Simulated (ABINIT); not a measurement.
RbCaH3 (Pm-3m): from the cell to the phonon bands. Symmetry: Pm-3m, No. 221, cubic system. Conventional cell: a = 4.397 Å, b = 4.397 Å, c = 4.397 Å, α = 90.00°, β = 90.00°, γ = 90.00°. Nearest to Rb lie 12 H at 3.11 Å. Ca has 6 H at 2.20 Å nearest. H has 2 Ca at 2.20 Å and 4 Rb at 3.11 Å and 8 H at 3.11 Å nearest. Farther neighbours are not listed. The calculation used DFT LDA, scalar-relativistic, plane waves, PseudoDojo stringent norm-conserving pseudopotentials in ABINIT 10.8.3, with cutoff 31 Ha, 4×4×4 k-mesh, nonlocal form spherical harmonics, fixed occupations, tolvrs 1.00e-10, 2×2×2 q-mesh in one of its runs. The space group after relaxation is Pm-3m. The volume per atom is 17.0 Å³ and the highest optical zone-centre mode (no LO-TO term) is 1206 cm⁻¹. The lowest optical zone-centre mode is 108.3 cm⁻¹, the highest mode moved by the LO-TO term is 1291 cm⁻¹ and the mean high-frequency dielectric constant is 3.48. The largest Born charge in size (third of the trace) is 1.74 e. The mean static dielectric constant is 12.0, the q mesh is 2×2×2 and the lowest mode on the q mesh (acoustic ones at the zone centre apart) is 60.0 cm⁻¹. The zero-point energy per atom is 87.7 meV. The heat capacity at 300 K is 17.1 J/(mol atoms K), the vibrational entropy at 300 K is 22.2 J/(mol atoms K) and the imaginary modes on the q mesh are none. RbCaH3 (Pm-3m) is dynamically stable on the 2×2×2 mesh; its spectrum reaches 1366 cm⁻¹. At the LDA level the optical modes of RbCaH3 (Pm-3m) at the zone centre (no LO-TO term) run from 108 to 1206 cm⁻¹. The structure was built from a prototype and need not be the compound's stable phase. The program's warnings: ASR/=0 not allowed with q/=0 => ASR reset to 0 locally 
. These are harmonic frequencies at zero temperature: anharmonic shifts and linewidths and thermal expansion are left out. The q mesh stands for a supercell only 8.8 Å across, so branches between the solved wavevectors are rough.

```xyz
5
Lattice="4.3972 0.0000 0.0000 0.0000 4.3972 0.0000 0.0000 0.0000 4.3972" Properties=species:S:1:pos:R:3 pbc="T T T"
Rb    0.0000    0.0000    0.0000
Ca    2.1986    2.1986    2.1986
H     2.1986    2.1986    0.0000
H     2.1986    0.0000    2.1986
H     0.0000    2.1986    2.1986
```

Measured cost of this study's runs, whether or not they are used above (ABINIT, LDA, RbCaH3, 5 atoms, k-mesh 4×4×4), on shared hosts:

| run | cutoff | q-mesh | hardware | runs | wall time |
| --- | --- | --- | --- | --- | --- |
| single point | 31 Ha | – | 4 MPI ranks of Arm Neoverse V1 | 2 | 11 to 12 s each |
| relax cell and atoms | 32 Ha | – | 4 MPI ranks of Arm Neoverse V1 | 2 | 15 to 76 s each |
| relax cell and atoms | 39 Ha | – | 4 MPI ranks of Arm Neoverse V1 | 1 | 34 s |
| non-self-consistent bands | 31 Ha | – | 4 MPI ranks of Arm Neoverse V1 | 1 | 14 s |
| zone-centre linear response | 31 Ha | – | 4 MPI ranks of Arm Neoverse V1 | 1 | 2.5 min |
| zone-centre analysis | 31 Ha | – | 1 thread of Arm Neoverse V1 | 2 | 0.51 to 0.53 s each |
| phonons by linear response | 31 Ha | 2×2×2 | 4 MPI ranks of Arm Neoverse V1 | 1 | 9.1 min |
| phonon dispersion | 31 Ha | 2×2×2 | 1 thread of Arm Neoverse V1 | 1 | 0.83 s |
| phonon density of states | 31 Ha | 2×2×2 | 1 thread of Arm Neoverse V1 | 1 | 2.8 s |

Each time is that of one step. Some steps read the files of earlier runs, which need not all be listed here.

[Host names and launcher messages were left out of these logs when they were recorded.]

[Logs are printed without paths, hosts, clocks, repeated set-up lines and the standing remarks that a program may print on its own settings, such as how far it seeks lower states.]

[Hosts, paths, dates, database ids (printed as entryN), source tags and the programs' standing remarks are cut or masked in the printed files.]
